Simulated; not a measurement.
## A CdF2/Li2S heterostructure: alignment and tunnelling

Is the second crystal in CdF2/Li2S a barrier for electrons, for holes, or both? The lead is CdF2 fluorite(111) and the layer set into it Li2S fluorite(111), on a common net of side 3.96 Å (+2.0 % and -1.9 % against typed lattice constants near PBE's). Layer spacings come from each crystal relaxed along the normal on that net, and the joins take bond lengths estimated from both crystals. The first steps treat the bulk crystals alone. r2SCAN has lattice constants of its own, so the true strain differs.

Method: r2SCAN DFT, plane waves, PAW files, in the first sound run; inputs show where later runs differ.

## (1) Starting point

The structure is trigonal, space group R-3m (No. 166). The conventional cell has a = 3.960 Å, b = 3.960 Å, c = 10.023 Å, α = 90.00°, β = 90.00°, γ = 120.00°. Nearest to Li lie 4 S at 2.43 to 2.51 Å. Nearest to S lie 8 Li at 2.43 to 2.51 Å. Farther neighbours and most contacts between anions are not listed.

Structure file:

```cif
data_structure
_symmetry_space_group_name_H-M 'P 1'
_symmetry_Int_Tables_number 1
_cell_length_a 3.9600
_cell_length_b 3.9600
_cell_length_c 10.0230
_cell_angle_alpha 90.000
_cell_angle_beta 90.000
_cell_angle_gamma 120.000
_cell_volume 136.12
loop_
_atom_site_label
_atom_site_type_symbol
_atom_site_fract_x
_atom_site_fract_y
_atom_site_fract_z
_atom_site_occupancy
Li1 Li 0.00000 0.00000 0.00000 1
S2 S 0.33333 0.66667 0.08333 1
Li3 Li 0.66667 0.33333 0.16667 1
Li4 Li 0.33333 0.66667 0.33333 1
S5 S 0.66667 0.33333 0.41667 1
Li6 Li 0.00000 0.00000 0.50000 1
Li7 Li 0.66667 0.33333 0.66667 1
S8 S 0.00000 0.00000 0.75000 1
Li9 Li 0.33333 0.66667 0.83333 1
```

## (2) Relaxing along the normal, strain -0.0192, crystal Li2S fluorite(111)

The crystal is held to the common net and relaxed along the normal.

File input.yaml:

```yaml
crystal:
  lattice:
    - [3.96, 0.0, 0.0]
    - [-1.98, 3.429460599, 0.0]
    - [0.0, 0.0, 10.0230316221]
  atoms:
    - { symbol: Li, position: [0.0, 0.0, 0.0] }
    - { symbol: S, position: [0.3333333333, 0.6666666667, 0.0833333333] }
    - { symbol: Li, position: [0.6666666667, 0.3333333333, 0.1666666667] }
    - { symbol: Li, position: [0.3333333333, 0.6666666667, 0.3333333333] }
    - { symbol: S, position: [0.6666666667, 0.3333333333, 0.4166666667] }
    - { symbol: Li, position: [0.0, 0.0, 0.5] }
    - { symbol: Li, position: [0.6666666667, 0.3333333333, 0.6666666667] }
    - { symbol: S, position: [0.0, 0.0, 0.75] }
    - { symbol: Li, position: [0.3333333333, 0.6666666667, 0.8333333333] }
kpoints:
  mp_grid: { grid: [8, 8, 4] }
scf:
  occupations: { method: fixed }
  max_iter: 120
hamiltonian:
  xc: r2scan
output: {}
relax:
  f_tol: 0.01
  max_steps: 40
  cell: { fix: [a, b, angles] }
```

Launch:

```sh
$ dft run input.yaml --threads 4 --pin off --max-ram 10240MiB --backend cpu --events-out ev --progress --plain --runs-dir out
```

Numbers of over 12 decimals in the logs are rounded to 6 here.

Output:

```text
Engine: dft, x86_64-unknown-linux-gnu
Pseudopotentials: kind: paw
Pseudopotential: Li, paw, valence charge 3, recommended cutoff 500 eV (meta_gga), Li.paw
Pseudopotential: S, paw, valence charge 6, recommended cutoff 500 eV (meta_gga), S.paw
Functional definition: r2SCAN
  parameter k0 = 0.174
  parameter k1 = 0.065
  parameter a1 = 4.9479
  exchange = r2scan_x(k0 = k0, k1 = k1, a1 = a1)
  correlation = r2scan_c
Crystal: 9 atoms, lattice volume = 136.119 Å³
Basis set: ecut = 500 eV, 3475 PW (Γ), exchange–correlation on 120×120×300 points (64 copies of the dense FFT grid, shifted against one another)
Bands: 27, of which v1, the nominal top of the filled ones, is band 18 counted from 1 (17 counted from 0)
Symmetry: 36 space group operations
Space group: R-3m (ITA 166), of the structure as read, at distance tolerance 5.1e-5 Å
k-points: 35 of 256
Non-local potential: Li, projectors of the file, l = 0: 3, l = 1: 2, l = 2: 1
Non-local potential: S, projectors of the file, l = 0: 2, l = 1: 2, l = 2: 2
PAW form: soft (Blöchl's): semilocal exchange-correlation on the pseudo side does not see the compensation charge
PAW frozen core: S, regenerated for the run's functional (the file was generated under x = pbe(κ = 0.804, μ = 0.219515), c = pbe(β = 0.066725))
PAW one-centre angular grid: Li, 302 points (default); XC on 327 of its mesh's 2665 points in the sphere
PAW one-centre angular grid: S, 302 points (default); XC on 160 Gauss nodes
Initial density: superposition of atomic densities (neutral atoms: chi_scale 0, normalization atom), corrected by the library's trained network
Initial wavefunctions: pseudopotential atomic-orbital guess
Functional: x = r2scan, c = r2scan; τ floored in thin density (d = 2e-4 eV/Å³)
SCF iter   1: F=—  HF=-3961.620623 eV  |F-HF|=—  |Δ(HF+E_count)|=         —  Δρ=3.63e-3  dr2=8.48e-3  dr2_τ=2.18e-2  ethr=1.77e-3  ⟨swp⟩=5.0  Hψ=3876  notcnv=0  defer=209
preconditioner: auto → Resta (q_TF=auto, 2.186 Å⁻¹)  ε∞=2.9  [insulator: Δε(μ)=3.798 eV  Ē_g=11.240 eV  n_scr=24 (ndim 8)  ℏωp=15.6 eV  f_vac=0.001  ε∞_Penn≈2.9]
SCF iter   2: F=—  HF=-3961.818913 eV  |F-HF|=—  |Δ(HF+E_count)|=   1.98e-1  Δρ=2.27e-3  dr2=5.15e-3  dr2_τ=1.16e-4  ethr=2.36e-5  ⟨swp⟩=3.0  Hψ=2020  notcnv=0  defer=239
SCF iter   3: F=—  HF=-3961.820161 eV  |F-HF|=—  |Δ(HF+E_count)|=   1.25e-3  Δρ=4.42e-4  dr2=2.13e-4  dr2_τ=5.40e-5  ethr=1.43e-5  ⟨swp⟩=2.2  Hψ=1238  notcnv=0  defer=205
automatic band count: iteration 3 solves 26 bands in place of 27: the levels show a gap, and the empty bands left out lie too high to hold charge; the band table lists the bands solved (type scf.n_extra_bands for more)
SCF iter   4: F=—  HF=-3961.820221 eV  |F-HF|=—  |Δ(HF+E_count)|=   5.95e-5  Δρ=1.16e-4  dr2=1.88e-5  dr2_τ=6.12e-7  ethr=5.90e-7  ⟨swp⟩=2.4  Hψ=1331  notcnv=0  defer=188
SCF iter   5: F=—  HF=-3961.820253 eV  |F-HF|=—  |Δ(HF+E_count)|=   3.29e-5  Δρ=1.43e-5  dr2=2.06e-7  dr2_τ=1.53e-8  ethr=5.22e-8  ⟨swp⟩=2.0  Hψ=1247  notcnv=0  defer=94
SCF iter   6: F=-3961.820254 eV  HF=-3961.820254 eV  |F-HF|=2.12e-10  |Δ(HF+E_count)|=   2.57e-7  Δρ=1.69e-6  dr2=4.23e-9  dr2_τ=4.51e-10  ethr=2.78e-10  ⟨swp⟩=4.0  Hψ=2730  notcnv=0
SCF 1 converged in 6 iterations: F = -3961.820254 eV  dr2 = 4.23e-9
  greatest PAW one-centre occupation: 0.999 electrons in one spin orbital (limit 2), on the Li atom at site 6 (counted from 0), in its partial waves of l = 0
relax step   1: F+E_penalty+E_count = -3961.82025372 eV  Δ(F+E_penalty+E_count) = +0.000e0 eV  max|allowed force component| = 3.999e-2 eV/Å  Δτ_max = 0.0000 Å  P = +0.729 GPa  Ω = 136.119 Å³  fix = [a, b, alpha, beta, gamma]  reactions: a +1.574, b +1.574 GPa  (6 SCF iters, dr2 threshold 1.00e-7 eV, accepted)
Crystal: 9 atoms, lattice volume = 135.248 Å³
Basis set: ecut = 500 eV, 3439 PW (Γ), exchange–correlation on 120×120×300 points (64 copies of the dense FFT grid, shifted against one another)
Initial density: handed on by an earlier stage of this run
Initial wavefunctions: those handed on with the density
iter 1 solved again at ethr=7.27e-7 eV; its pass at ethr=3.10e-3 eV (dr2=2.62e-4 eV) is discarded
SCF iter   1: F=—  HF=-3961.824264 eV  |F-HF|=—  |Δ(HF+E_count)|=         —  Δρ=4.16e-4  dr2=3.59e-4  dr2_τ=2.21e-4  ethr=7.27e-7  ⟨swp⟩=3.0  Hψ=3800  notcnv=0  defer=30
automatic band count: iteration 1 solves 21 bands in place of 27: the levels show a gap, and the empty bands left out lie too high to hold charge; the band table lists the bands solved (type scf.n_extra_bands for more)
preconditioner: auto → Resta (q_TF=auto, 2.188 Å⁻¹)  ε∞=3.6  [insulator: Δε(μ)=3.824 eV  Ē_g=9.744 eV  n_scr=24 (ndim 8)  ℏωp=15.6 eV  f_vac=0.002  ε∞_Penn≈3.6]
SCF iter   2: F=—  HF=-3961.824681 eV  |F-HF|=—  |Δ(HF+E_count)|=   4.17e-4  Δρ=2.51e-4  dr2=1.43e-4  dr2_τ=1.10e-6  ethr=7.27e-7  ⟨swp⟩=2.0  Hψ=1229  notcnv=0  defer=31
SCF iter   3: F=—  HF=-3961.824647 eV  |F-HF|=—  |Δ(HF+E_count)|=   3.43e-5  Δρ=5.44e-5  dr2=2.61e-6  dr2_τ=1.44e-7  ethr=3.96e-7  ⟨swp⟩=2.1  Hψ=1130  notcnv=0  defer=31
SCF iter   4: F=-3961.824651 eV  HF=-3961.824651 eV  |F-HF|=3.23e-7  |Δ(HF+E_count)|=   4.11e-6  Δρ=1.89e-5  dr2=4.62e-7  dr2_τ=6.41e-9  ethr=2.50e-9  ⟨swp⟩=4.1  Hψ=2508  notcnv=0
SCF 2 converged in 4 iterations: F = -3961.824651 eV  dr2 = 4.62e-7
  greatest PAW one-centre occupation: 0.999 electrons in one spin orbital (limit 2), on the Li atom at site 8 (counted from 0), in its partial waves of l = 0
relax step   2: F+E_penalty+E_count = -3961.82465147 eV  Δ(F+E_penalty+E_count) = -4.398e-3 eV  max|allowed force component| = 2.286e-2 eV/Å  Δτ_max = 0.0035 Å  P = +0.992 GPa  Ω = 135.248 Å³  energy of the carried Pulay correction = +7.859e-5 eV  fix = [a, b, alpha, beta, gamma]  reactions: a +1.677, b +1.677 GPa  (4 SCF iters, dr2 threshold 9.00e-7 eV, accepted)
Crystal: 9 atoms, lattice volume = 134.739 Å³
Basis set: ecut = 500 eV, 3415 PW (Γ), exchange–correlation on 120×120×300 points (64 copies of the dense FFT grid, shifted against one another)
iter 1 solved again at ethr=9.76e-7 eV; its pass at ethr=3.10e-3 eV (dr2=3.51e-4 eV) is discarded
SCF iter   1: F=—  HF=-3961.825311 eV  |F-HF|=—  |Δ(HF+E_count)|=         —  Δρ=5.09e-4  dr2=4.20e-4  dr2_τ=2.00e-4  ethr=9.76e-7  ⟨swp⟩=3.2  Hψ=3850  notcnv=0  defer=29
automatic band count: iteration 1 solves 21 bands in place of 27: the levels show a gap, and the empty bands left out lie too high to hold charge; the band table lists the bands solved (type scf.n_extra_bands for more)
preconditioner: auto → Resta (q_TF=auto, 2.190 Å⁻¹)  ε∞=3.6  [insulator: Δε(μ)=3.818 eV  Ē_g=9.759 eV  n_scr=24 (ndim 8)  ℏωp=15.7 eV  f_vac=0.002  ε∞_Penn≈3.6]
SCF iter   2: F=—  HF=-3961.825644 eV  |F-HF|=—  |Δ(HF+E_count)|=   3.33e-4  Δρ=2.86e-4  dr2=1.53e-4  dr2_τ=2.80e-6  ethr=9.76e-7  ⟨swp⟩=2.6  Hψ=1304  notcnv=0  defer=31
SCF iter   3: F=—  HF=-3961.825610 eV  |F-HF|=—  |Δ(HF+E_count)|=   3.41e-5  Δρ=4.46e-5  dr2=2.12e-6  dr2_τ=1.72e-7  ethr=4.26e-7  ⟨swp⟩=2.3  Hψ=1089  notcnv=0  defer=31
SCF iter   4: F=-3961.825613 eV  HF=-3961.825613 eV  |F-HF|=1.80e-7  |Δ(HF+E_count)|=   3.06e-6  Δρ=1.47e-5  dr2=2.66e-7  dr2_τ=5.10e-9  ethr=9.93e-10  ⟨swp⟩=4.4  Hψ=2491  notcnv=0
SCF 3 converged in 4 iterations: F = -3961.825613 eV  dr2 = 2.66e-7
relax step   3: F+E_penalty+E_count = -3961.82561287 eV  Δ(F+E_penalty+E_count) = -9.614e-4 eV  max|allowed force component| = 5.994e-3 eV/Å  Δτ_max = 0.0066 Å  P = +1.147 GPa  Ω = 134.739 Å³  energy of the carried Pulay correction = +1.250e-4 eV  fix = [a, b, alpha, beta, gamma]  reactions: a +1.711, b +1.711 GPa  (4 SCF iters, dr2 threshold 3.57e-7 eV, accepted)
Initial wavefunctions: pseudopotential atomic-orbital guess (no wavefunctions were taken with the density)
iter 1 solved again at ethr=1.23e-8 eV; its pass at ethr=3.10e-3 eV (dr2=4.42e-6 eV) is discarded
SCF iter   1: F=—  HF=-3961.825473 eV  |F-HF|=—  |Δ(HF+E_count)|=         —  Δρ=1.65e-5  dr2=2.74e-7  dr2_τ=3.44e-8  ethr=1.23e-8  ⟨swp⟩=3.1  Hψ=6129  notcnv=0  defer=225
preconditioner: auto → Resta (q_TF=auto, 2.190 Å⁻¹)  ε∞=2.9  [insulator: Δε(μ)=3.821 eV  Ē_g=11.263 eV  n_scr=24 (ndim 8)  ℏωp=15.7 eV  f_vac=0.002  ε∞_Penn≈2.9]
SCF iter   2: F=—  HF=-3961.825497 eV  |F-HF|=—  |Δ(HF+E_count)|=   2.33e-5  Δρ=9.94e-6  dr2=1.16e-7  dr2_τ=5.34e-9  ethr=7.62e-10  ⟨swp⟩=1.0  Hψ=844  notcnv=0  defer=180
SCF iter   3: F=—  HF=-3961.825497 eV  |F-HF|=—  |Δ(HF+E_count)|=   9.98e-8  Δρ=9.25e-7  dr2=8.33e-10  dr2_τ=1.15e-10  ethr=3.21e-10  ⟨swp⟩=2.3  Hψ=1285  notcnv=0  defer=180
SCF iter   4: F=-3961.825497 eV  HF=-3961.825497 eV  |F-HF|=5.46e-12  |Δ(HF+E_count)|=  6.48e-10  Δρ=1.27e-7  dr2=2.39e-11  dr2_τ=4.85e-12  ethr=1.00e-12  ⟨swp⟩=5.0  Hψ=3213  notcnv=0
SCF 4 converged in 4 iterations: F = -3961.825497 eV  dr2 = 2.39e-11
relax step   4: F+E_penalty+E_count = -3961.82549664 eV  Δ(F+E_penalty+E_count) = +1.162e-4 eV  max|allowed force component| = 6.099e-3 eV/Å  Δτ_max = 0.0000 Å  P = +1.146 GPa  Ω = 134.739 Å³  fix = [a, b, alpha, beta, gamma]  reactions: a +1.711, b +1.711 GPa  stress off target by 1.67e-2 GPa on what of the cell is left free  SCF on the basis re-selected at this cell (its energy is not comparable with the rows above)  (4 SCF iters)
basis re-selected at this cell: Δ(F+E_penalty+E_count) = +1.162e-4 eV, ΔP = -0.000 GPa vs the last step (what re-selecting the basis moved, of the pressure what is left beyond the Pulay correction that the steps carried, after the strain that the cell walked since its last selection, with what the two solves' SCF thresholds leave and, on support functions, any second-order correction that the steps lacked; it is no m [...]
SCF converged after 4 iterations
Free energy (F): -3961.825497 eV
Harris-Foulkes:  -3961.825497 eV  (|F-HF|=5.46e-12)
Internal energy: -3961.825497 eV  (E = F + TS)
E sigma→0 (E₀):  -3961.825497 eV
Fermi energy:    2.310965 eV
--- Per-component energies (eV) ---
  E_band       = -555.131669
  E_kinetic    = 460.147736
  E_local      = -1091.247828  (includes V_loc(G=0)·N_el)
  E_nonlocal   = -114.918936
  E_hartree    = 332.220095
  E_xc         = -343.976879
  E_vxc        = -381.314308  (∫ρ·V_xc dr)
  E_paw        = -1959.892840  (= ΣΔE_a)
  E_vpaw       = -111.309888  (= ΣTr[D̂ρ^β])
  E_aug_tail   = -0.000593  (compensation charges beyond the density's cutoff)
  E_vtau       = 19.071946  (kinetic-family band-sum trace: ∫τ·v_τ [+ j·A + Jᵃ·Aᵃ] dr)
  E_ewald      = -1243.826952
  E_core_change = -0.329300  (= ΣΔE_core)
  E_smearing   = -0.000000  (= −TS)
  E_closure    = -0.000000  (closes the sum)
  Σ components = -3961.825497   (vs F -3961.825497, Δ=0.00e0)
--- Forces (eV/Å), atoms counted from 1 ---
  atom   1  Li     0.00000000     0.00000000     0.00609899
  atom   2  S      0.00000000     0.00000000     0.00000000
  atom   3  Li    -0.00000000    -0.00000000    -0.00609899
  atom   4  Li    -0.00000000     0.00000000     0.00609899
  atom   5  S      0.00000000     0.00000000     0.00000000
  atom   6  Li    -0.00000000    -0.00000000    -0.00609899
  atom   7  Li    -0.00000000     0.00000000     0.00609899
  atom   8  S      0.00000000    -0.00000000     0.00000000
  atom   9  Li     0.00000000    -0.00000000    -0.00609899
  max |Σ_I F_I| component: 2.47e-17 eV/Å
--- Stress (GPa, compression-positive) ---
        1.711072       0.000000      -0.000000
        0.000000       1.711072      -0.000000
       -0.000000      -0.000000       0.016673
  P = ⅓ Tr σ = 1.1463 GPa (11.463 kbar)
--- Relaxed structure (3 steps of the walk, 3 accepted, 1 SCFs on fresh bases) ---
  F+E_penalty+E_count = -3961.82549664 eV   max|allowed force component| = 6.099e-3 eV/Å   (the final SCF, on the basis selected at the relaxed cell)
  cell:  # Å, volume = 134.7387 Å³
    - [3.960000, 0, 0]
    - [-1.980000, 3.429461, 0]
    - [0, 0, 9.921362]
  atoms:
    - { symbol: Li, position: [0, 0, -0.00100681] }
    - { symbol: S, position: [0.333333, 0.666667, 0.083333] }
    - { symbol: Li, position: [0.666667, 0.333333, 0.167673] }
    - { symbol: Li, position: [0.333333, 0.666667, 0.332327] }
    - { symbol: S, position: [0.666667, 0.333333, 0.416667] }
    - { symbol: Li, position: [0, 0, 0.501007] }
    - { symbol: Li, position: [0.666667, 0.333333, 0.665660] }
    - { symbol: S, position: [0, 0, 0.750000] }
    - { symbol: Li, position: [0.333333, 0.666667, 0.834340] }
```

The job ended after 6.1 s (4 threads of Intel Xeon 6975P-C (Granite Rapids), shared host; peak memory 0.83 GiB).

The steps of the relaxation:

```tsv
step	energy less that of the first step (eV)	largest force component (eV/Å)	pressure (GPa)	volume (Å³)
1	0.0000	0.0400	0.73	136.12
2	-0.0044	0.0229	0.99	135.25
3	-0.0054	0.0060	1.15	134.74
4*	-0.0052	0.0061	1.15	134.74
```

Relaxation steps marked * repeat the geometry before them on a plane-wave basis chosen anew for their cell, so energy and pressure can jump there.

The run keeps the 36 symmetry operations that it works with, so distortions that break them were not tested.

```tsv
conventional cell, symmetrised	before	after	change
a (Å)	3.960	3.960	+0.0 %
b (Å)	3.960	3.960	+0.0 %
c (Å)	10.023	9.921	-1.0 %
volume (Å³/atom)	15.12	14.97	-1.0 %
```

This step gave:

| Item | Value |
| --- | --- |
| free energy | -3961.8255 eV |
| Fermi energy | 2.311 eV |
| pressure | 1.146 GPa |

The relaxation ends with a largest force component of 0.0061 eV/Å.

## (3) The bulk crystal and its band edges, strain -0.0192, crystal Li2S fluorite(111)

The band edges of this cell are searched, off the mesh as well.

File input.yaml:

```yaml
crystal:
  lattice:
    - [3.96, 0.0, 0.0]
    - [-1.98, 3.429460599, 0.0]
    - [0.0, 0.0, 9.9213619931]
  atoms:
    - { symbol: Li, position: [0.0, 0.0, -0.0010068095] }
    - { symbol: S, position: [0.3333333333, 0.6666666667, 0.0833333333] }
    - { symbol: Li, position: [0.6666666667, 0.3333333333, 0.1676734762] }
    - { symbol: Li, position: [0.3333333333, 0.6666666667, 0.3323265238] }
    - { symbol: S, position: [0.6666666667, 0.3333333333, 0.4166666667] }
    - { symbol: Li, position: [0.0, 0.0, 0.5010068095] }
    - { symbol: Li, position: [0.6666666667, 0.3333333333, 0.6656598571] }
    - { symbol: S, position: [0.0, 0.0, 0.75] }
    - { symbol: Li, position: [0.3333333333, 0.6666666667, 0.8343401429] }
kpoints:
  mp_grid: { grid: [8, 8, 4] }
  band_path: { path: [VBM, CBM], npoints: 24 }
scf:
  occupations: { method: fixed }
  max_iter: 120
hamiltonian:
  xc: r2scan
output:
  eigenvalues: true
checkpoint:
  write: Li2S.run
  compress: false
  write_wavefunctions: false
```

Output:

```text
[...]
Crystal: 9 atoms, lattice volume = 134.739 Å³
Basis set: ecut = 500 eV, 3415 PW (Γ), exchange–correlation on 120×120×300 points (64 copies of the dense FFT grid, shifted against one another)
Bands: 27, of which v1, the nominal top of the filled ones, is band 18 counted from 1 (17 counted from 0)
Symmetry: 36 space group operations
[...]
k-points: 35 of 256
[...]
SCF iter   1: F=—  HF=-3961.623523 eV  |F-HF|=—  |Δ(HF+E_count)|=         —  Δρ=3.65e-3  dr2=8.38e-3  dr2_τ=2.25e-2  ethr=1.77e-3  ⟨swp⟩=5.2  Hψ=3910  notcnv=0  defer=206
[...]
SCF iter   6: F=-3961.825497 eV  HF=-3961.825497 eV  |F-HF|=4.78e-10  |Δ(HF+E_count)|=   2.72e-7  Δρ=1.65e-6  dr2=3.38e-9  dr2_τ=4.42e-10  ethr=2.78e-10  ⟨swp⟩=10.0  Hψ=4595  notcnv=0
SCF 1 converged in 6 iterations: F = -3961.825497 eV  dr2 = 3.38e-9
[...]
NSCF: frozen V_eff on 34 k-points
[...]
SCF converged after 6 iterations
Free energy (F): -3961.825497 eV
[...]
Internal energy: -3961.825497 eV  (E = F + TS)
E sigma→0 (E₀):  -3961.825497 eV
Fermi energy:    2.310937 eV
[...]
--- Band table (eV; the first three rows and the last of 35) ---
  k-point 0: bands = [... 14 lower, 1.9291, 2.2118, 2.3109, 2.3109, 7.3564, 8.9292, 8.9292, 9.0369, ... 5 higher]
  k-point 1: bands = [... 14 lower, 2.0454, 2.0454, 2.2723, 2.2723, 7.6032, 8.5583, 9.1889, 9.1915, ... 5 higher]
  k-point 2: bands = [... 14 lower, 2.1719, 2.1719, 2.1719, 2.1719, 8.1002, 8.1002, 9.2894, 9.6054, ... 5 higher]
  k-point 34: bands = [... 14 lower, 0.9066, 0.9066, 0.9581, 1.3138, 8.1458, 8.1458, 8.6659, 9.6180, ... 5 higher]
```

Run time: 6 s. Hardware: 4 threads; peak memory 0.79 GiB; 22 s of CPU time.

This step gave:

* gap on the k-mesh: 3.821 eV
* gap on path: 3.821 eV, by band count; negative where bands overlap
* edge places on path: 0, 0.9161 1/A along the path

The electronic bands at the labelled points (eV, zero at the Fermi level (highest filled level under fixed occupations); v1 is the highest filled band, c1 the lowest empty one):

```tsv
point	v4	v3	v2	v1	c1	c2	c3	c4
VBM	-0.38	-0.10	0.00	0.00	5.05	6.62	6.62	6.73
halfway	-1.04	-0.56	-0.44	-0.35	5.27	6.04	6.73	7.29
CBM	-1.04	-1.04	-0.82	-0.82	3.82	6.23	6.23	7.75
```

The searched edges give 3.82 eV, as on the mesh.

(Part 1 of 5 ends here.)

[Logs are printed without paths, hosts, clocks, repeated set-up lines and the standing remarks that a program may print on its own settings, such as how far it seeks lower states.]

[Hosts, paths, dates, database ids (printed as entryN), source tags and the programs' standing remarks are cut or masked in the printed files.]
